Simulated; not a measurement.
# Zn/BeO/Ru: conductance against the thickness of the layer, part 6 of 6

Aim: the conductance of Zn/BeO/Ru junctions as the barrier thickens. The lower electrode is Zn hcp(0001), the upper one Ru hcp(0001); the barrier is BeO wurtzite(0001) (whole bilayers). In the first transport cell, after relaxation, the nearest pair of electrode and barrier is Zn–O at 2.13 Å, along the normal, at the lower face and Ru–Be at 2.68 Å, along the normal, at the upper one. All share a net of side 2.685 Å, which strains the lower electrode by +0.9 %, the upper one by -1.3 % and the barrier by -0.9 %, against typed lattice constants near PBE's. The first steps treat the bulk electrodes alone.

PBE DFT, plane waves, PAW files (the session's first sound run).

So far, transmission at the Fermi level (a spin, zone mean): step 5 (transmission over a wide range of energy) 2.4e-4; step 6 (conductance, atomic planes in the barrier 4, gap between the electrodes 7.51 Å) 0.0160; step 7 (conductance on a fine mesh, 30 atoms) 2.0e-4; step 8 (conductance, atomic planes in the barrier 12, gap between the electrodes 16.37 Å) 3.9e-6; step 11 (the same cell, other settings, 30 atoms) 2.4e-4. Also channels of the lower lead: step 5 0.701; step 7 0.661; step 11 0.701.

## Step 12: The same cell, other settings, 26 atoms

This step: PBE DFT, plane waves, PAW files; ballistic transmission by layer matching between semi-infinite leads; changed: output.transmission.leads = null, output.transmission.temperature = 150.0.

System of this step: Zn/BeO/Ru. The cell holds 26 atoms: 11 Zn, 2 O, 2 Be and 11 Ru. Its edges and angles: a = 2.685 Å, b = 2.685 Å, c = 68.063 Å, α = 90.0°, β = 90.0°, γ = 120.0°. Regions: left electrode, 11 atoms (11 Zn); barrier, 4 atoms (2 O and 2 Be); right electrode, 11 atoms (11 Ru). Vacuum lies along c.

This run repeats an earlier one, its twin (the conductance run, 4 atomic planes between the electrodes), with two settings changed (output.transmission.leads, output.transmission.temperature; files written aside). It is meant to test whether the program finds a usable lead, or takes the one named and how the leads' temperature enters. Where the input is shown as a difference, that is against the step before, not the twin.

Contents of input.yaml:

```yaml
crystal:
  lattice:
    - [2.685, 0.0, 0.0]
    - [-1.3425, 2.3252782092, 0.0]
    - [0.0, 0.0, 68.0633785028]
  atoms:
    - { symbol: Zn, position: [0.33333333, 0.66666667, 0.1028453208] }
    - { symbol: Zn, position: [0.0, 0.0, 0.1395258926] }
    - { symbol: Zn, position: [0.33333333, 0.66666667, 0.1762064643] }
    - { symbol: Zn, position: [0.0, 0.0, 0.212887036] }
    - { symbol: Zn, position: [0.33333333, 0.66666667, 0.2495676077] }
    - { symbol: Zn, position: [0.0, 0.0, 0.2862481795] }
    - { symbol: Zn, position: [0.33333333, 0.66666667, 0.3229287512] }
    - { symbol: Zn, position: [0.0, 0.0, 0.3596093229] }
    - { symbol: Zn, position: [0.33333333, 0.66666667, 0.3962898946] }
    - { symbol: Zn, position: [0.0, 0.0, 0.4329704664] }
    - { symbol: Zn, position: [0.33333333, 0.66666667, 0.4694652547] }
    - { symbol: O, position: [0.33333333, 0.66666667, 0.5008010062] }
    - { symbol: Be, position: [0.66666667, 0.33333333, 0.5078468937] }
    - { symbol: O, position: [0.66666667, 0.33333333, 0.5331630817] }
    - { symbol: Be, position: [0.33333333, 0.66666667, 0.5403683804] }
    - { symbol: Ru, position: [0.33333333, 0.66666667, 0.5798053211] }
    - { symbol: Ru, position: [0.0, 0.0, 0.6109992233] }
    - { symbol: Ru, position: [0.33333333, 0.66666667, 0.642794274] }
    - { symbol: Ru, position: [0.0, 0.0, 0.6745893246] }
    - { symbol: Ru, position: [0.33333333, 0.66666667, 0.7063843753] }
    - { symbol: Ru, position: [0.0, 0.0, 0.7381794259] }
    - { symbol: Ru, position: [0.33333333, 0.66666667, 0.7699744766] }
    - { symbol: Ru, position: [0.0, 0.0, 0.8017695272] }
    - { symbol: Ru, position: [0.33333333, 0.66666667, 0.8335645779] }
    - { symbol: Ru, position: [0.0, 0.0, 0.8653596285] }
    - { symbol: Ru, position: [0.33333333, 0.66666667, 0.8971546792] }
kpoints:
  mp_grid: { grid: [12, 12, 1] }
scf:
  occupations: { method: fermi_dirac, width: 0.1 }
  max_iter: 150
hamiltonian:
  xc: pbe
output:
  transmission:
    kmesh: [36, 36]
    e_range: [-0.26, 0.27]
    de: 0.0375
    temperature: 150.0
```

Command:

```console
$ dft run input.yaml --threads 4 --pin off --max-ram 10240MiB --backend cpu --events-out ev --progress --plain --runs-dir out
```

Numbers of over 12 decimals in the logs are rounded to 6 here.

The log of the run:

```text
[...]
Crystal: 26 atoms, lattice volume = 424.945 Å³
Basis set: ecut = 420 eV, 8441 PW (Γ)
Bands: 195, of which v1, the nominal top of the filled ones, is band 162 counted from 1 (161 counted from 0)
Symmetry: 6 space group operations
[...]
k-points: 19 of 144 (time reversal used)
[...]
SCF iter   1: F=—  HF=-102500.393243 eV  |F-HF|=—  |Δ(HF+E_count)|=         —  Δρ=2.89e-2  dr2=9.94e2  ethr=1.77e-3  ⟨swp⟩=8.8  Hψ=17929  notcnv=0  defer=38
[...]
SCF iter  11: F=-102498.305312 eV  HF=-102498.305312 eV  |F-HF|=7.37e-8  |Δ(HF+E_count)|=   6.08e-8  Δρ=2.36e-6  dr2=7.80e-8  ethr=3.09e-11  ⟨swp⟩=12.8  Hψ=18778  notcnv=0
SCF 1 converged in 11 iterations: F = -102498.305312 eV  dr2 = 7.80e-8
[...]
transmission: 1804 of 18034 steps passed
transmission: 3608 of 18034 steps passed
[...]
transmission: 18034 of 18034 steps passed
SCF converged after 11 iterations
Free energy (F): -102498.305312 eV
[...]
Internal energy: -102497.873049 eV  (E = F + TS)
E sigma→0 (E₀):  -102498.089181 eV
Entropy (-TS):   -0.432263 eV (-16.626 meV/atom)
Fermi energy:    12.368927 eV
[...]
--- Band table (eV; the first three rows and the last of 19) ---
  k-point 0: bands = [... 158 lower, 10.4324, 10.7619, 11.0942, 11.1964, 11.1964, 11.4603, 11.4603, 11.5985, ... 29 higher]
  k-point 1: bands = [... 158 lower, 10.6155, 10.7171, 10.9506, 11.0718, 11.1101, 11.2262, 11.3666, 11.3981, ... 29 higher]
  k-point 2: bands = [... 158 lower, 10.6881, 10.8435, 10.8625, 10.9116, 11.0629, 11.1286, 11.1908, 11.3590, ... 29 higher]
  k-point 18: bands = [... 158 lower, 12.8944, 12.9407, 12.9574, 12.9676, 13.0793, 13.1279, 13.2961, 13.3294, ... 29 higher]
--- Transmission ---
  basis      : 55 plane waves across, 101 finite elements along
  points     : 127, standing for a mesh of 36 x 36
[...]
channels       : 6.612654e-1 a spin
[...]
slowest decay  : 0.0098 /Å at (0.2500, 0.1111)
[...]
channels       : 1.334877e0 a spin
[...]
slowest decay  : 0.0554 /Å at (0.2778, 0.0556)
  junction   : crystal 0 to crystal 1, 18.93 to 47.69 Å
    transmission   : 1.601338e-2 a spin
[...]
junction   : crystal 0 to crystal 0, 18.93 to 82.00 Å
    transmission   : 2.678511e-10 a spin
[...]
junction   : crystal 1 to crystal 0, 52.02 to 82.00 Å
    transmission   : 3.828705e-10 a spin
[...]
junction   : crystal 1 to crystal 1, 52.02 to 115.76 Å
    transmission   : 3.786668e-10 a spin
[...]
```

Elapsed: 3.1 min, on 4 threads of Arm Neoverse V2, shared host; peak memory 2.6 GiB; 11 min of CPU time.

This number moved little. The transmission at the Fermi level, both spins, is 0.0320 against 0.0320 in the twin: no change within 1 %.

## Step 13: What came out

```yaml
1_g_at_7p51_a_gap: 0.0433 Ω um²
1_g_at_16p4_a_gap: 172 Ω um²
decay_constant_beta: 0.94 Å⁻¹
```

In words: A fit of ln G against d gives β = 0.94 Å⁻¹, and step by step the slopes are 0.99 and 0.88 Å⁻¹. They agree within a fifth, so G falls as one exponential, by a factor of ten every 2.4 Å. At the Fermi level the layers of the barrier in the wide-window run (8 planes) hold from 1.9e-4 to 0.065 states an eV and atom. A semilocal functional narrows gaps, which tends to make the decay too slow. The program's largest error estimate on these conductances is 38 %, from the mesh across the current, in the run that gave 5.8e9 S/m². In 3 of these 3 runs a lead's potential steps by more than 25 meV, which the program flags as too much. No spin-orbit coupling, phonons, disorder or image charges enter; the interfaces are ordered, one cell wide and lattice-matched by strain. Semilocal gaps are too small, which can bring a band edge of the barrier nearer to the Fermi level than it is.

[Logs are printed without paths, hosts, clocks, repeated set-up lines and the standing remarks that a program may print on its own settings, such as how far it seeks lower states.]

[Hosts, paths, dates, database ids (printed as entryN), source tags and the programs' standing remarks are cut or masked in the printed files.]
